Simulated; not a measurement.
# Dielectric response of KCl (110) films, part 3 of 3

Aim: the electronic and static ε of rocksalt KCl (110) from films of several thicknesses in a field.

Plane-wave DFT, PBE, built-in PAW (the session's first sound run).

So far. Step 22 (Relaxing in the field, 24 atoms, units 12, field -0.05 …): The dipole is -0.183 e·Å, and the gap on the mesh 4.178 eV. Step 23 (Response with the atoms relaxed, 24 atoms, units 12): The induced dipole is that of a conductor 23.65 Å thick.

### Step 26. The bulk crystal

This step: plane-wave DFT, PBE, built-in PAW.

System of this step: rocksalt KCl. It takes space group Fm-3m (No. 225, cubic). Conventional cell: a = 6.290 Å, b = 6.290 Å, c = 6.290 Å, α = 90.00°, β = 90.00°, γ = 90.00°. K has 6 Cl at 3.15 Å nearest. Cl has 6 K at 3.15 Å nearest. Farther neighbours and most contacts between anions are not listed.

Band edges are better read in the bulk than in a thin slab, where confinement and surface states shift them. The bulk run gives them against its mean potential.

Input file input.yaml:

```yaml
crystal:
  lattice:
    - [0.0, 3.145, 3.145]
    - [3.145, 0.0, 3.145]
    - [3.145, 3.145, 0.0]
  atoms:
    - { symbol: K, position: [0.0, 0.0, 0.0] }
    - { symbol: Cl, position: [0.5, 0.5, 0.5] }
kpoints:
  mp_grid: { grid: [8, 8, 8] }
  band_path: { path: [VBM, CBM], npoints: 1 }
hamiltonian:
  xc: pbe
scf:
  occupations: { method: fixed }
  convergence: { dr2_threshold: 1.0e-09 }
output:
  eigenvalues: true
checkpoint:
  write: bulk.run
  compress: false
  write_wavefunctions: false
```

Command:

```console
dft run input.yaml --threads 4 --pin off --max-ram 12288MiB --backend cpu --events-out ev --progress --plain --runs-dir out
```

Wall time 0.71 s (4 threads of Arm Neoverse V1, shared host); peak memory 0.29 GiB.

Numbers from this step:

```
gap on the k-mesh                  : 5.194 eV
gap along the path                 : 5.194 eV
smallest direct gap along the path : 5.194 eV
gap, the smaller of path and mesh  : 5.194 eV
```

The gap is 5.19 eV.

### Step 27. Band edges against the vacuum, levels PBE

This step: plane-wave DFT, PBE, built-in PAW; band edges against the vacuum, bulk levels by PBE.

System of this step: KCl (110), 12 units. The cell holds 24 atoms: 12 K and 12 Cl. Cell: a = 4.448 Å, b = 6.290 Å, c = 42.462 Å, α = 90.0°, β = 90.0°, γ = 90.0°. It derives from KCl (rocksalt KCl). Vacuum lies along c.

The averaged potential in the middle of the thickest slab ties the bulk's levels to the vacuum level.

Input file align.yaml:

```yaml
surface:
  bulk: { run: bulk.run }
  slab: { run: end12.run, axis: 3 }
  face: plus
  period: 2.22385
```

Command:

```console
dft align-bands align.yaml -- --threads 4 --pin off
```

Wall time 0.06 s (4 threads).

Numbers from this step:

* ionisation energy: 6.206 eV
* electron affinity: 1.012 eV
* slab level shift: 0.4073 eV

Check by hand: ionisation energy less affinity, 6.21 − (1.01) = 5.19 eV, is the bulk gap at this level.

The program warns that the averaged potential varies by 0.18 eV in the slab's middle, which these edges carry as an error.

### Step 28. The bulk with HSE06, k-mesh 6×6×6

This step: plane-wave DFT, HSE06, built-in PAW.

System of this step: rocksalt KCl. The structure is cubic, space group Fm-3m (No. 225). The conventional cell has a = 6.290 Å, b = 6.290 Å, c = 6.290 Å, α = 90.00°, β = 90.00°, γ = 90.00°. K has 6 Cl at 3.15 Å nearest. Nearest to Cl lie 6 K at 3.15 Å. Farther neighbours and most contacts between anions are not listed.

A hybrid functional removes part of the gap error, and is affordable in the small bulk cell.

input.yaml, the sections that differ from step 26:

```yaml
kpoints:
  mp_grid: { grid: [6, 6, 6] }
hamiltonian:
  xc: hse06
scf:
  occupations: { method: fixed }
  convergence: { dr2_threshold: 1.0e-08 }
checkpoint:
  write: bulk-hse.run
  compress: false
  write_wavefunctions: false
# crystal, output: as in step 26
```

Command:

```console
dft run input.yaml --threads 4 --pin off --max-ram 12288MiB --backend cpu --events-out ev --progress --plain --runs-dir out
```

It took 6.6 s on 4 threads; peak memory 1.4 GiB.

This step gave:

```yaml
gap_on_the_k_mesh: 6.504 eV
```

The gap is 6.50 eV.

### Step 29. Band edges against the vacuum, levels HSE06

This step: plane-wave DFT, PBE, built-in PAW; band edges against the vacuum, bulk levels by HSE06.

System of this step: KCl (110), 12 units. The cell holds 24 atoms: 12 K and 12 Cl. Cell: a = 4.448 Å, b = 6.290 Å, c = 42.462 Å, α = 90.0°, β = 90.0°, γ = 90.0°. It derives from KCl (rocksalt KCl). Vacuum lies along c.

The same line-up with the hybrid's levels.

Input file align.yaml:

```yaml
surface:
  bulk: { run: bulk.run, levels_from: { run: bulk-hse.run } }
  slab: { run: end12.run, axis: 3 }
  face: plus
  period: 2.22385
```

Command:

```console
dft align-bands align.yaml -- --threads 4 --pin off
```

Run time: 0.08 s. Hardware: 4 threads.

This step gave:

```yaml
ionisation_energy: 7.192 eV
electron_affinity: 0.6876 eV
```

Check by hand: ionisation energy less affinity, 7.19 − (0.69) = 6.50 eV, is the bulk gap at this level.

The program warns that the averaged potential varies by 0.18 eV in the slab's middle, which these edges carry as an error.

### Step 30. The same run with other settings: hamiltonian.xc = "revpbe"

This step: plane-wave DFT, PBE, built-in PAW, but for the change named below.

System of this step: KCl (110), 5 units. The cell holds 10 atoms: 5 K and 5 Cl. Its edges and angles: a = 4.448 Å, b = 6.290 Å, c = 26.895 Å, α = 90.0°, β = 90.0°, γ = 90.0°. It derives from KCl (rocksalt KCl). Vacuum lies along c.

A run with a changed input: it repeats the earlier run at 0.05 V/Å, 5 units with hamiltonian.xc from pbe to revpbe.

Input file input.yaml:

```yaml
crystal:
  lattice:
    - [4.44770165, 0.0, 0.0]
    - [0.0, 6.29, 0.0]
    - [0.0, 0.0, 26.8954033073]
  atoms:
    - { symbol: K, position: [0.5, 0.5, 0.3354130828] }
    - { symbol: Cl, position: [0.5, 0.0, 0.3323418094] }
    - { symbol: K, position: [0.0, 0.0, 0.4132349045] }
    - { symbol: Cl, position: [0.0, 0.5, 0.4145252851] }
    - { symbol: K, position: [0.5, 0.5, 0.5000000001] }
    - { symbol: Cl, position: [0.5, 0.0, 0.4999999995] }
    - { symbol: K, position: [0.0, 0.0, 0.5867650952] }
    - { symbol: Cl, position: [0.0, 0.5, 0.5854747157] }
    - { symbol: K, position: [0.5, 0.5, 0.6645869174] }
    - { symbol: Cl, position: [0.5, 0.0, 0.6676581904] }
kpoints:
  mp_grid: { grid: [6, 4, 1] }
hamiltonian:
  xc: revpbe
scf:
  occupations: { method: fixed }
  convergence: { dr2_threshold: 1.0e-10 }
efield:
  axis: 3
  dipole_correction: true
  ramp_position: 0.97
  ramp_width: 0.06
  amplitude: 0.05
output:
  write_potential: true
  write_density: true
  volumetric_format: npy
```

Command:

```console
dft run input.yaml --threads 4 --pin off --max-ram 12288MiB --backend cpu --events-out ev --progress --plain --runs-dir out
```

Wall time 15 s (4 threads); peak memory 1.3 GiB; 59 s of CPU time.

Numbers from this step:

```yaml
gap_on_the_k_mesh: 4.214 eV
dipole_along_the_normal: 0.05176 e·Å
```

| quantity | this run | earlier run | difference |
| --- | --- | --- | --- |
| dipole along the normal (e·Å) | 0.05176 | 0.05232 | -5.6e-4 |
| gap on the k-mesh (eV) | 4.214 | 4.164 | 0.050 |

What moves beyond 0.01 in its unit (for the dipole 0.5 % and 5e-5 e·Å): gap on the k-mesh (+0.0499 eV) and dipole along the normal (-0.000557 e·Å).

### Step 31. What came out

```json
{
 "electronic ε from the thickness series": "2.30",
 "static ε from the thickness series": "5.24",
 "local electronic ε, middle of 12 units": "2.30",
 "ionisation energy, levels by PBE": "6.21 eV",
 "electron affinity, levels by PBE": "1.01 eV",
 "ionisation energy, levels by HSE06": "7.19 eV",
 "electron affinity, levels by HSE06": "0.688 eV"
}
```

The films give an electronic ε of 2.30 and a static ε of 5.24. The slope of the series and the field inside the thickest film give 2.30 and 2.30, in agreement. Ions raise ε from 2.30 to 5.24. The static value rests on two thicknesses alone. HSE06 levels deepen the valence edge by 0.99 eV on the same PBE surface dipole. The alignment warns that the averaged potential still varies by 0.18 eV in the slab's middle, which the band edges carry as an error. The in-plane lattice constants are held at typed bulk values. Semilocal functionals tend to overestimate the electronic ε a little.

[Logs are printed without paths, hosts, clocks, repeated set-up lines and the standing remarks that a program may print on its own settings, such as how far it seeks lower states.]

[Hosts, paths, dates, database ids (printed as entryN), source tags and the programs' standing remarks are cut or masked in the printed files.]

[Maps of the electrostatic potential energy from the program leave out the sawtooth potential of an applied field or a dipole correction, so their vacuum need not be flat; planar profiles and work functions include it.]
